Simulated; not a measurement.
# Calculated records

```
A hypothetical structure for BaHfSn3
1.0
    -2.74772    2.74772    5.36391
     2.74772   -2.74772    5.36391
     2.74772    2.74772   -5.36391
Hf Ba Sn
1 1 3
Direct
  0.33290 0.33290 0.00000
  0.99780 0.99780 0.00000
  0.60636 0.60636 0.00000
  0.24292 0.74292 0.50000
  0.74292 0.24292 0.50000
# method: DFT, PBE, plane-wave PAW, files of the set soft_1, scalar-relativistic, no spin, cell and ions relaxed at zero pressure; PAW set soft_1 (and 1 further level or step)
# program: unnamed code
# settings of one run: cutoff 420 eV, 8×8×8 k-mesh, Fermi-Dirac occupations, smearing width 0.05 eV, PAW set soft 1
# cost: 2 runs, 88 s in all on 4 threads of Arm Neoverse V2, shared host (the runs of this entry)
# notes: Bands cross the Fermi level, so it is a metal or semimetal at this level. Spin-orbit coupling is left out, which can matter for elements this heavy.
# space group, relaxed: I4mm
# conventional cell: a = 5.495, b = 5.495, c = 10.728 Å; α = 90.0°, β = 90.0°, γ = 90.0°
# volume per atom: 32.40 Å³ (guess 28.57)
```

[Logs are printed without paths, hosts, clocks, repeated set-up lines and the standing remarks that a program may print on its own settings, such as how far it seeks lower states.]

[Hosts, paths, dates, database ids (printed as entryN), source tags and the programs' standing remarks are cut or masked in the printed files.]
